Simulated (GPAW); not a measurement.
## 1T-SiTe2 monolayer: simulated STM images

Aim: Tersoff-Hamann images of 1T-SiTe2 monolayer at several biases.

Program: GPAW 26.7.0. Level of theory: GPAW, PAW setups; layer in a repeated cell with vacuum, relaxation of atoms and in-plane cell, in the first sound run; inputs show where later runs differ. Results are calculated unless marked as measured.

### Step 1. The structure

The cell holds 3 atoms: 2 Te and 1 Si. Cell: a = 3.423 Å, b = 3.423 Å, c = 20.721 Å, α = 90.0°, β = 90.0°, γ = 120.0°. Vacuum lies along c.

### Step 2. Relaxing the atoms

The atoms are relaxed first, since the surface dipole, and with it the work function, follows the positions of the outer layers.

Contents of run.py:

```python
import json
import numpy as np
from ase import Atoms
from ase.filters import FrechetCellFilter
from ase.optimize import BFGS
from gpaw import GPAW, PW

slab = Atoms(
    ['Te', 'Si', 'Te'],
    positions=[
        [1.71130, 0.98802, 9.00000],
        [0.00000, 0.00000, 10.36032],
        [-0.00000, 1.97604, 11.72065]],
    cell=[[3.4226, 0.0, 0.0], [-1.7113, 2.96406, 0.0], [0.0, 0.0, 20.7206]],
    pbc=[True, True, True])

slab.calc = GPAW(mode=PW(600), xc='PBE', kpts={'size': (9, 9, 1), 'gamma': True},
                 occupations={'name': 'fermi-dirac', 'width': 0.05}, nbands='200%',
                 convergence={'density': 1e-05}, maxiter=200,
                 symmetry={'tolerance': 1e-3}, txt='slab.txt')
result = {}
# The in-plane cell is free; stress needs a cell that repeats along all three vectors
path = []
opt = BFGS(FrechetCellFilter(slab, mask=[1, 1, 0, 0, 0, 1]), maxstep=0.2)
opt.attach(lambda: path.append((slab.get_potential_energy(), slab.positions.tolist(), slab.get_forces().tolist())))
result['relaxed'] = bool(opt.run(fmax=0.02, steps=45))
result['path'] = path
result['cell'] = slab.cell.tolist()
print('in-plane lattice', slab.cell.cellpar().round(4)[[0, 1, 5]])
energy = slab.get_potential_energy()
fermi = slab.calc.get_fermi_level()
v = slab.calc.get_electrostatic_potential().mean((0, 1)) - fermi
n = slab.calc.get_pseudo_density().mean((0, 1))
L = slab.cell[2, 2]
z = np.arange(len(v)) * L / len(v)
low, high = slab.positions[:, 2].min(), slab.positions[:, 2].max()
below, above = np.interp([low - 6.8, high + 6.8], z, v)
slopes = [np.interp(x, z, np.gradient(v, z)) for x in (low - 6.8, high + 6.8)]
eps = np.array([[slab.calc.get_eigenvalues(k, s) for k in range(len(slab.calc.get_ibz_k_points()))]
                for s in range(slab.calc.get_number_of_spins())]) - fermi
top, bottom = eps[eps < 0].max(), eps[eps > 0].min()
dipole = slab.get_dipole_moment()[2]
print(f'energy {energy:.4f} eV, Fermi level {fermi:.4f} eV, dipole {dipole:.5f} e A')
print(f'potential 6.8 A off the faces, from the Fermi level: lower {below:.4f} eV, upper {above:.4f} eV')
print(f'slope of the potential there: lower {slopes[0]:.5f}, upper {slopes[1]:.5f} eV/A')
print(f'nearest levels on the mesh: {top:.4f} and {bottom:.4f} eV')
print('magnetic moment', round(slab.get_magnetic_moment(), 3))
result.update(energy=energy, fermi=fermi, dipole=dipole, below=below, above=above, slopes=slopes, edges=[top, bottom],
              z=z.tolist(), v=v.tolist(), n=n.tolist(), positions=slab.positions.tolist(),
              forces=slab.get_forces(apply_constraint=False).tolist(), moments=slab.get_magnetic_moments().tolist())
json.dump(result, open('result.json', 'w'))
```

Started as:

```
OMP_NUM_THREADS=1 OPENBLAS_NUM_THREADS=1 python run.py
```

Log:

```text
Step          Energy          fmax
BFGS:    0       -8.825203        6.377971
BFGS:    1      -10.454374        3.587328
BFGS:    2      -11.516921        1.211039
BFGS:    3      -11.659895        0.464079
BFGS:    4      -11.676795        0.177547
BFGS:    5      -11.678467        0.140980
BFGS:    6      -11.680456        0.147442
BFGS:    7      -11.682653        0.103004
BFGS:    8      -11.683653        0.034577
BFGS:    9      -11.683814        0.008773
in-plane lattice [  3.7925   3.7925 120.    ]
energy -11.6768 eV, Fermi level -1.2993 eV, dipole -0.00009 e A
potential 6.8 A off the faces, from the Fermi level: lower 4.7666 eV, upper 4.7652 eV
slope of the potential there: lower 0.00044, upper 0.00028 eV/A
nearest levels on the mesh: -0.0218 and 0.0289 eV
magnetic moment 0.0
```

Elapsed: 3.1 min, on 1 thread of AMD EPYC 7B13 (Zen 3), shared host; peak memory 0.4 GiB.

Numbers from this step:

| Item | Value |
| --- | --- |
| dipole along the normal | -8.76e-5 e·Å |
| levels nearest the Fermi level on the mesh | -0.02179, 0.02892 eV from the Fermi level |

Electrostatic potential energy of an electron (without an applied field's), less the Fermi level, planar mean against z:

```csv
z (Å),"electrostatic potential energy of an electron (without an applied field's), less the Fermi level, planar mean (eV)"
0,4.77
1,4.77
2,4.77
3,4.77
4,4.77
5,4.77
6,4.74
7,4.31
8,-2.23
9,-14.3
10,-6.57
11,-4.17
12,-17.6
13,1.38
14,4.55
15,4.75
16,4.76
17,4.76
18,4.76
19,4.77
20,4.77
```

The pseudo valence density, planar mean oscillates, so the rows of the table below give means over windows of 1.04 Å about each position, cut where the curve ends. Its maxima inside the range that stand out by 2 % of the span (Å: e/Å³): 8.3: 0.257, 9.3: 0.331, 11.4: 0.331, 12.4: 0.257. Its minima: 8.8: 0.109, 10.4: 0.176, 11.9: 0.109.

The pseudo valence density, planar mean by z; means over each step:

z (Å), pseudo valence density, planar mean (e/Å³) and a bar:
```
     3.64      0.000 
     4.68      0.000 
     5.72      0.001 
     6.76      0.014 ##
     7.80      0.154 ##################
     8.84      0.205 ########################
     9.88      0.250 #############################
    10.92      0.260 ##############################
    11.96      0.200 #######################
    13.00      0.138 ################
    14.04      0.012 #
    15.08      0.001 
    16.12      0.000 
    17.16      0.000
```

The relaxation lowered the energy of the cell by 2.86 eV (energies extrapolated to zero smearing; the optimiser's log prints free energies). The largest force left on a free atom is 0.0031 eV/Å.

### Step 3. Plane waves, PBE

With the geometry fixed, the planar mean of the potential gives the vacuum level on each side.

This step: GPAW, PAW setups; slab in vacuum (GPAW 26.7.0).

The cell differs from the one that the last finished run ended in (c 20.721 → 21.246 Å).

Contents of run.py:

```python
import json
import numpy as np
from ase import Atoms
from ase.dft.stm import STM
from gpaw import GPAW, PW

slab = Atoms(
    ['Te', 'Si', 'Te'],
    positions=[
        [1.89626, 1.09480, 9.00000],
        [0.00000, -0.00000, 10.62293],
        [-0.00000, 2.18961, 12.24586]],
    cell=[[3.79251, -0.0, 0.0], [-1.89626, 3.28441, 0.0], [0.0, 0.0, 21.2459]],
    pbc=[True, True, False])

slab.calc = GPAW(mode=PW(400), xc='PBE', kpts={'size': (9, 9, 1), 'gamma': True},
                 occupations={'name': 'fermi-dirac', 'width': 0.05}, nbands='200%',
                 convergence={'density': 1e-05}, maxiter=200,
                 poissonsolver={'dipolelayer': 'xy'},
                 symmetry={'tolerance': 1e-3}, txt='slab.txt')
result = {}
energy = slab.get_potential_energy()
fermi = slab.calc.get_fermi_level()
v = slab.calc.get_electrostatic_potential().mean((0, 1)) - fermi
n = slab.calc.get_pseudo_density().mean((0, 1))
L = slab.cell[2, 2]
z = np.arange(len(v)) * L / len(v)
low, high = slab.positions[:, 2].min(), slab.positions[:, 2].max()
below, above = np.interp([low - 6.8, high + 6.8], z, v)
slopes = [np.interp(x, z, np.gradient(v, z)) for x in (low - 6.8, high + 6.8)]
eps = np.array([[slab.calc.get_eigenvalues(k, s) for k in range(len(slab.calc.get_ibz_k_points()))]
                for s in range(slab.calc.get_number_of_spins())]) - fermi
top, bottom = eps[eps < 0].max(), eps[eps > 0].min()
dipole = slab.get_dipole_moment()[2]
print(f'energy {energy:.4f} eV, Fermi level {fermi:.4f} eV, dipole {dipole:.5f} e A')
print(f'potential 6.8 A off the faces, from the Fermi level: lower {below:.4f} eV, upper {above:.4f} eV')
print(f'slope of the potential there: lower {slopes[0]:.5f}, upper {slopes[1]:.5f} eV/A')
print(f'nearest levels on the mesh: {top:.4f} and {bottom:.4f} eV')
print('magnetic moment', round(slab.get_magnetic_moment(), 3))
result.update(energy=energy, fermi=fermi, dipole=dipole, below=below, above=above, slopes=slopes, edges=[top, bottom],
              z=z.tolist(), v=v.tolist(), n=n.tolist(), positions=slab.positions.tolist(),
              forces=slab.get_forces(apply_constraint=False).tolist(), moments=slab.get_magnetic_moments().tolist())

# Images need the states of the whole zone, up to time reversal
slab.calc = slab.calc.fixed_density(symmetry={'point_group': False}, txt='states.txt', nbands='290%',
                                    convergence={'bands': 'CBM+1.8'})
stm = STM(slab)
result['stm'] = []
for bias in [-2.0, -1.0, 1.5]:
    height = high + 3.0
    current = stm.get_averaged_current(bias, height)
    x, y, h = stm.scan(bias, current)
    i, f = divmod(height / L * stm.ldos.shape[2], 1)
    I = abs((1 - f) * stm.ldos[:, :, int(i)] + f * stm.ldos[:, :, int(i) + 1])
    print(f'bias {bias} V: mean current at 3.0 A {current:.4e}, corrugation {np.ptp(h):.4f} A')
    result['stm'].append(dict(bias=bias, current=current, h=(h - high).tolist(), I=I.tolist()))
json.dump(result, open('result.json', 'w'))
```

Log:

```text
energy -11.6546 eV, Fermi level -1.3839 eV, dipole -0.00104 e A
potential 6.8 A off the faces, from the Fermi level: lower 4.7620 eV, upper 4.7682 eV
slope of the potential there: lower 0.00008, upper -0.00008 eV/A
nearest levels on the mesh: -0.0215 and 0.0286 eV
magnetic moment 0.0
bias -2.0 V: mean current at 3.0 A 2.1598e-04, corrugation 0.4788 A
bias -1.0 V: mean current at 3.0 A 6.0637e-05, corrugation 0.4903 A
bias 1.5 V: mean current at 3.0 A 5.6496e-05, corrugation 0.2053 A
```

Elapsed: 48 s, on 1 thread; peak memory 0.33 GiB.

Numbers from this step:

```yaml
dipole_along_the_normal: -0.001045 e·Å
levels_nearest_the_fermi_level_on_the_mesh: -0.02154, 0.02858 eV from the Fermi level
upper_work_function: 4.768 eV
lower_work_function: 4.762 eV
corrugation_minus_2: 0.4788 Å
corrugation_minus_1: 0.4903 Å
corrugation_1p5: 0.2053 Å
```

The electrostatic potential energy of an electron (without an applied field's), less the Fermi level, planar mean by z:

z (Å), electrostatic potential energy of an electron (without an applied field's), less the Fermi level, planar mean (eV) and a bar from the least value:
```
      0.0        4.8 ##############################
      0.5        4.8 ##############################
      1.0        4.8 ##############################
      1.5        4.8 ##############################
      2.0        4.8 ##############################
      2.5        4.8 ##############################
      3.0        4.8 ##############################
      3.5        4.8 ##############################
      4.0        4.8 ##############################
      4.5        4.8 ##############################
      5.0        4.8 ##############################
      5.5        4.8 ##############################
      6.0        4.7 ##############################
      6.5        4.7 ##############################
      7.0        4.5 ##############################
      7.5        3.9 #############################
      8.0        1.2 #########################
      8.5       -7.5 ##############
      9.0      -17.7 
      9.5       -8.7 ############
     10.0       -4.2 ##################
     10.5       -9.2 ###########
     11.0       -6.4 ###############
     11.5       -4.8 #################
     12.0      -14.6 ####
     12.5      -14.0 #####
     13.0       -1.9 #####################
     13.5        3.0 ############################
     14.0        4.3 #############################
     14.5        4.7 ##############################
     15.0        4.7 ##############################
     15.5        4.8 ##############################
     16.0        4.8 ##############################
     16.5        4.8 ##############################
     17.0        4.8 ##############################
     17.5        4.8 ##############################
     18.0        4.8 ##############################
     18.5        4.8 ##############################
     19.0        4.8 ##############################
     19.5        4.8 ##############################
     20.0        4.8 ##############################
     20.5        4.8 ##############################
     21.0        4.8 ##############################
```

The pseudo valence density, planar mean oscillates, so the rows of the table below give means over windows of 1.08 Å about each position, cut where the curve ends. Its maxima inside the range that stand out by 2 % of the span (Å: e/Å³): 8.5: 0.260, 9.5: 0.329, 11.7: 0.329, 12.8: 0.261. Its minima: 8.9: 0.112, 10.6: 0.177, 12.4: 0.112.

Pseudo valence density, planar mean against z; means over each step:

z (Å), pseudo valence density, planar mean (e/Å³) and a bar:
```
     3.78      0.000 
     4.86      0.000 
     5.94      0.001 
     7.02      0.015 ##
     8.10      0.159 #################
     9.18      0.215 #######################
    10.26      0.236 ##########################
    11.34      0.275 ##############################
    12.42      0.192 #####################
    13.50      0.091 ##########
    14.58      0.006 #
    15.66      0.000 
    16.74      0.000
```

Tip height over the top atom over a1 and a2. Sample bias -2 V, constant current at the mean current 3.0 Å over the top atom.

Ten even steps from '0' (2.74 Å) to '9' (3.22 Å):
```
112345677776543211
123567778777653211
235678888887653222
346788999887643222
457889999887543223
567899999876532223
577899998775422224
678899988764321234
677888877643211234
677888776432101234
567777654321001234
556665543210001234
445544322100001223
333333221111111223
222222222222222222
111222223333322222
111223344444433221
111234556665543211
```
Columns: a1 from 0 to 0.944; rows upwards: a2 from 0 to 0.944.

Local density of states summed over the bias window over a1 and a2. Sample bias -2 V, constant height 3.0 Å over the top atom.

Values in units of 1e-4 arbitrary, 12 rows by 16 columns, each cell a mean:
```
1.4 1.5 1.8 2.0 2.3 2.6 2.8 2.9 2.9 2.7 2.5 2.2 1.9 1.7 1.5 1.4
1.6 1.8 2.1 2.5 2.9 3.2 3.4 3.5 3.3 3.0 2.7 2.3 1.9 1.7 1.5 1.5
1.8 2.2 2.7 3.1 3.6 3.9 4.0 3.9 3.6 3.1 2.7 2.2 1.8 1.6 1.5 1.6
2.1 2.5 3.1 3.5 3.9 4.1 4.1 3.9 3.4 2.9 2.4 2.0 1.7 1.6 1.6 1.7
2.3 2.8 3.3 3.7 4.0 4.0 3.9 3.5 3.0 2.5 2.0 1.7 1.5 1.5 1.6 1.9
2.4 2.9 3.3 3.6 3.7 3.6 3.4 3.0 2.5 2.1 1.7 1.5 1.4 1.5 1.7 2.0
2.4 2.7 3.0 3.1 3.1 2.9 2.6 2.3 1.9 1.6 1.4 1.3 1.3 1.4 1.7 2.0
2.2 2.4 2.5 2.6 2.5 2.3 2.1 1.8 1.5 1.4 1.3 1.2 1.3 1.4 1.6 1.9
1.9 2.0 2.0 2.0 1.9 1.8 1.6 1.5 1.4 1.3 1.3 1.3 1.4 1.5 1.6 1.7
1.6 1.7 1.7 1.6 1.6 1.6 1.5 1.5 1.5 1.4 1.4 1.5 1.5 1.5 1.6 1.6
1.4 1.4 1.5 1.5 1.6 1.6 1.7 1.8 1.8 1.8 1.8 1.7 1.7 1.6 1.5 1.5
1.4 1.4 1.5 1.6 1.8 1.9 2.1 2.2 2.3 2.2 2.1 2.0 1.8 1.6 1.5 1.4
```
Columns: a1 from 0 to 0.944; rows upwards: a2 from 0 to 0.944.

Tip height over the top atom over a1 and a2. Sample bias -1 V, constant current at the mean current 3.0 Å over the top atom.

Ten even steps from '0' (2.72 Å) to '9' (3.21 Å):
```
123456677776654321
234567788877654322
345678888887654322
356788999887653323
467889999887643333
567899999876543234
678899998876432234
678899988764322234
678888887653211235
677888776532101235
667777664321001234
566666543210001234
455554432100001234
344433322111112233
333333222222222233
222223333333333322
112233444554443322
112334566666543321
```
Columns: a1 from 0 to 0.944; rows upwards: a2 from 0 to 0.944.

Local density of states summed over the bias window over a1 and a2. Sample bias -1 V, constant height 3.0 Å over the top atom.

Ten even steps from '0' (0.34 × 1e-4 arbitrary) to '9' (1.12 × 1e-4 arbitrary):
```
011233455554332110
112345667665432110
123456788765432111
234578898875432111
235689999865321111
346789998764321112
356899998653211112
457889887542110112
456788765421100112
456676654211000112
345555432110000112
334443321100000112
233332211000000112
222221110000000111
111111111111111111
111111111111111111
000111222222221110
001122334443322110
```
Columns: a1 from 0 to 0.944; rows upwards: a2 from 0 to 0.944.

Tip height over the top atom over a1 and a2. Sample bias 1.5 V, constant current at the mean current 3.0 Å over the top atom.

Ten even steps from '0' (2.90 Å) to '9' (3.11 Å):
```
001245677776542100
013467788877643100
124678899887642100
246789999987642111
357899999987532112
467899999876432123
578999999875321123
678999998764211124
678899887643100134
677888776431000134
567777654310000134
456665432100000123
344443321000000123
223222211000001122
111111111111111111
000011222333222110
000012334444332100
000123456665432100
```
Columns: a1 from 0 to 0.944; rows upwards: a2 from 0 to 0.944.

Local density of states summed over the bias window over a1 and a2. Sample bias 1.5 V, constant height 3.0 Å over the top atom.

Ten even steps from '0' (4.49 × 1e-5 arbitrary) to '9' (7.62 × 1e-5 arbitrary):
```
001234566665432100
012345677765432100
123567888876532100
234678999876432111
245789999875421111
356899999865321112
467899998764311113
467899987643211123
567888876532100123
466777664321000123
455665543210000123
344544332100000123
233332211000000112
222221111000001111
111111111111111111
000011112222211110
000011233333321100
000122344544322100
```
Columns: a1 from 0 to 0.944; rows upwards: a2 from 0 to 0.944.

The potential is flat to 8.3e-5 eV/Å where it is read, so the vacuum is wide enough.

### Step 4. A changed run

One more run, with changed settings.

Changes to run.py since step 3:

```diff
@@ -3,3 +3,2 @@
 from ase import Atoms
-from ase.dft.stm import STM
 from gpaw import GPAW, PW
@@ -15,5 +14,5 @@
 
-slab.calc = GPAW(mode=PW(400), xc='PBE', kpts={'size': (9, 9, 1), 'gamma': True},
+slab.calc = GPAW(mode=PW(400), xc='pbe96', kpts={'size': (9, 9, 1), 'gamma': True},
                  occupations={'name': 'fermi-dirac', 'width': 0.05}, nbands='200%',
-                 convergence={'density': 1e-05}, maxiter=200,
+                 convergence={'density': 1e-05}, maxiter=75,
                  poissonsolver={'dipolelayer': 'xy'},
@@ -42,16 +41,2 @@
               forces=slab.get_forces(apply_constraint=False).tolist(), moments=slab.get_magnetic_moments().tolist())
-
-# Images need the states of the whole zone, up to time reversal
-slab.calc = slab.calc.fixed_density(symmetry={'point_group': False}, txt='states.txt', nbands='290%',
-                                    convergence={'bands': 'CBM+1.8'})
-stm = STM(slab)
-result['stm'] = []
-for bias in [-2.0, -1.0, 1.5]:
-    height = high + 3.0
-    current = stm.get_averaged_current(bias, height)
-    x, y, h = stm.scan(bias, current)
-    i, f = divmod(height / L * stm.ldos.shape[2], 1)
-    I = abs((1 - f) * stm.ldos[:, :, int(i)] + f * stm.ldos[:, :, int(i) + 1])
-    print(f'bias {bias} V: mean current at 3.0 A {current:.4e}, corrugation {np.ptp(h):.4f} A')
-    result['stm'].append(dict(bias=bias, current=current, h=(h - high).tolist(), I=I.tolist()))
 json.dump(result, open('result.json', 'w'))
```

Log:

```text
NameError: Unknown functional: pbe96.
```

Wall time 0.75 s (1 thread); peak memory 0.1 GiB.

The program refused the input before any cycle.

The program's message: “NameError: Unknown functional: pbe96.”

The change that led to it: xc = "pbe96".

### Step 5. What came out

| Property | Result |
| --- | --- |
| work function, upper and lower face | 4.768 and 4.762 eV |
| dipole along the normal | -0.0010 e Å, near the numerical noise |
| corrugation at -2 V | 0.479 Å |
| corrugation at -1 V | 0.490 Å |
| corrugation at 1.5 V | 0.205 Å |

In words: The corrugation at constant current is largest at -1 V, where the tip height varies by 0.49 Å over the cell. Negative sample bias images filled states, positive bias empty ones. The images are of Tersoff-Hamann type: an s-wave tip, no tip-sample forces, heights closer than in a microscope. The starting lattice was a guess from atomic radii; the relaxation moved it by 11 %. The small printed dipole stands for a step of 15 meV from the lower to the upper face, and the probes find 6.2 meV; values this small are near the numerical noise of both. The layer's cell and atoms come from the relaxation; spin-orbit coupling and temperature are left out.

[Logs are printed without paths, hosts, clocks, repeated set-up lines and the standing remarks that a program may print on its own settings, such as how far it seeks lower states.]

[Hosts, paths, dates, database ids (printed as entryN), source tags and the programs' standing remarks are cut or masked in the printed files.]
